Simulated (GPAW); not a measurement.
# STM contrast on alpha-Ga2Se3 ferroelectric layer monolayer, part 2 of 2

What would a tunnelling microscope show on alpha-Ga2Se3 ferroelectric layer monolayer?

GPAW 26.7.0; GPAW, PAW setups; layer in a repeated cell with vacuum, relaxation of atoms and in-plane cell (the session's first sound run).

So far. Step 2 (Relaxation): The relaxation lowered the energy of the cell by 0.0528 eV (energies extrapolated to zero smearing; the optimiser's log prints free energies). The largest force left on a free atom is 0.012 eV/Å.

### Step 3. The slab's potential (continued)

Tip height over the top atom over a1 and a2. Sample bias 1.5 V, constant current at the mean current 4.0 Å over the top atom.

Ten even steps from '_' (3.91 Å) to '@' (4.08 Å):
```
@@@@%%##****++========++****##%%@@@@
%%%%%%##****++++==++++****##%%%%%%@@
%%####****++++++++++++****####%%%%%%
##******++++++++++++++******########
******++++++++++++++++**************
++++++++++++++++++++++++++++++++++++
====++++++++++++++++================
======++++++++++======--------------
--==++++++++++++==----::::....::::--
====++++++++++====--::....__....::--
==++********++==--::..________..::--
++**********++==--::..______..::--==
****####****++==--..________..--==++
####%%####**++==--....__....--==++**
%%%%%%%%##**++==--::....::--==++**##
%%@@%%%%##**++==--::::::--==++**##%%
@@@@@@%%##**++==--------==++**##%%@@
@@@@%%%%##**++====--====++**##%%%%@@
```
Columns: a1 from 0 to 0.944; rows upwards: a2 from 0 to 0.944.

Local density of states summed over the bias window over a1 and a2. Sample bias 1.5 V, constant height 4.0 Å over the top atom.

Ten even steps from '_' (2.93 × 1e-6 arbitrary) to '@' (4.33 × 1e-6 arbitrary):
```
@@@@%%##**++====----====++**##%%@@@@
%%%%%%##**++==========++**##%%%%%%@@
%%####**++++========++++**####%%%%%%
##****++++++======++++++****########
++++++++++========++++++++++********
============================++++++==
========================------------
----==============------::::::::::--
----====++++====----::::........::::
--====++++++====--::::..______..::::
====++++++++====--::..________..::--
==++******++==--::..__________..::--
++**####**++==--::..________..::--==
####%%####**++--::..______..::--++**
%%%%%%%%##**++--::........::--++**##
%%@@%%%%##**++--::::::::::--++**##%%
@@@@@@%%##**==----::::----==**##%%@@
@@@@%%%%##++====------====++##%%%%@@
```
Columns: a1 from 0 to 0.944; rows upwards: a2 from 0 to 0.944.

The layer is gapped, so the Fermi level lies somewhere inside the gap, set by smearing and numerics, and these work functions are no property of the material; the band edges below the vacuum level are. The potential is flat to 4.9e-5 eV/Å where it is read, so the vacuum is wide enough.

### Step 4. A changed run

One more run, with changed settings.

File run.py:

```python
import json
import numpy as np
from ase import Atoms
from gpaw import GPAW, PW

slab = Atoms(
    ['Se', 'Ga', 'Se', 'Ga', 'Se'],
    positions=[
        [-0.00000, 0.00000, 7.00000],
        [-0.00000, 2.21846, 8.15283],
        [-0.00000, 2.21846, 10.52632],
        [1.92124, 1.10922, 12.11846],
        [0.00000, -0.00000, 13.37300]],
    cell=[[3.84247, -0.0, 0.0], [-1.92124, 3.32768, 0.0], [0.0, 0.0, 20.373]],
    pbc=[True, True, False])

slab.calc = GPAW(mode=PW(400), xc='PBE', kpts={'size': (9, 9, 1), 'gamma': True},
                 occupations={'name': 'fermi-dirac', 'width': 0.05}, nbands='100%',
                 convergence={'density': 1e-05}, maxiter=50,
                 poissonsolver={'dipolelayer': 'xy'},
                 symmetry={'tolerance': 1e-3}, txt='slab.txt')
result = {}
energy = slab.get_potential_energy()
fermi = slab.calc.get_fermi_level()
v = slab.calc.get_electrostatic_potential().mean((0, 1)) - fermi
n = slab.calc.get_pseudo_density().mean((0, 1))
L = slab.cell[2, 2]
z = np.arange(len(v)) * L / len(v)
low, high = slab.positions[:, 2].min(), slab.positions[:, 2].max()
below, above = np.interp([low - 4.8, high + 4.8], z, v)
slopes = [np.interp(x, z, np.gradient(v, z)) for x in (low - 4.8, high + 4.8)]
eps = np.array([[slab.calc.get_eigenvalues(k, s) for k in range(len(slab.calc.get_ibz_k_points()))]
                for s in range(slab.calc.get_number_of_spins())]) - fermi
top, bottom = eps[eps < 0].max(), eps[eps > 0].min()
dipole = slab.get_dipole_moment()[2]
print(f'energy {energy:.4f} eV, Fermi level {fermi:.4f} eV, dipole {dipole:.5f} e A')
print(f'potential 4.8 A off the faces, from the Fermi level: lower {below:.4f} eV, upper {above:.4f} eV')
print(f'slope of the potential there: lower {slopes[0]:.5f}, upper {slopes[1]:.5f} eV/A')
print(f'nearest levels on the mesh: {top:.4f} and {bottom:.4f} eV')
print('magnetic moment', round(slab.get_magnetic_moment(), 3))
result.update(energy=energy, fermi=fermi, dipole=dipole, below=below, above=above, slopes=slopes, edges=[top, bottom],
              z=z.tolist(), v=v.tolist(), n=n.tolist(), positions=slab.positions.tolist(),
              forces=slab.get_forces(apply_constraint=False).tolist(), moments=slab.get_magnetic_moments().tolist())
json.dump(result, open('result.json', 'w'))
```

Command:

```
> OMP_NUM_THREADS=1 OPENBLAS_NUM_THREADS=1 python run.py
```

Wall time 15 s (1 thread of Intel Xeon Platinum 8488C (Sapphire Rapids), shared host); peak memory 0.19 GiB.

The run ended with an error.

The program's message: “ValueError: zero-size array to reduction operation minimum which has no identity”

The change that led to it: nbands = "100 % of the filled bands".

### Step 5. What came out

```
work function, upper and lower face (Fermi level placed in the gap by the smearing) : 5.571 and 4.427 eV
ionisation energy from the upper face (highest filled level on the mesh)            : 6.10 eV
electron affinity from the upper face (lowest empty Kohn-Sham level on the mesh)    : 5.16 eV
dipole along the normal                                                             : -0.0808 e Å
corrugation at -2 V                                                                 : 0.299 Å
corrugation at -1 V                                                                 : 0.294 Å
corrugation at 1.5 V                                                                : 0.165 Å
```

**Reading.** The corrugation at constant current is largest at -2 V, where the tip height varies by 0.30 Å over the cell. Negative sample bias images filled states, positive bias empty ones. The two faces differ by 1.1 eV, the step that the slab's dipole makes (e p/(ε0 A) gives 1.1 eV), so the dipole layer is needed. The levels nearest the Fermi level on the mesh lie 0.941 eV apart, so the slab is gapped there: the smearing puts the Fermi level inside the gap, and from either face the ionisation energy is the work function plus 0.53 eV. Both are Kohn-Sham levels on the mesh, and semilocal gaps are too small, so the affinity tends to come out too large and the ionisation energy too small. The images are of Tersoff-Hamann type: an s-wave tip, no tip-sample forces, heights closer than in a microscope. The relaxation of atoms and cell ran in a fully periodic cell without the dipole layer, so the atoms of this polar layer felt a small spurious field. Biases count from a Fermi level whose place in the gap is arbitrary, so only their reach past the band edges has a meaning. The layer's cell and atoms come from the relaxation; spin-orbit coupling and temperature are left out.

[Logs are printed without paths, hosts, clocks, repeated set-up lines and the standing remarks that a program may print on its own settings, such as how far it seeks lower states.]

[Hosts, paths, dates, database ids (printed as entryN), source tags and the programs' standing remarks are cut or masked in the printed files.]
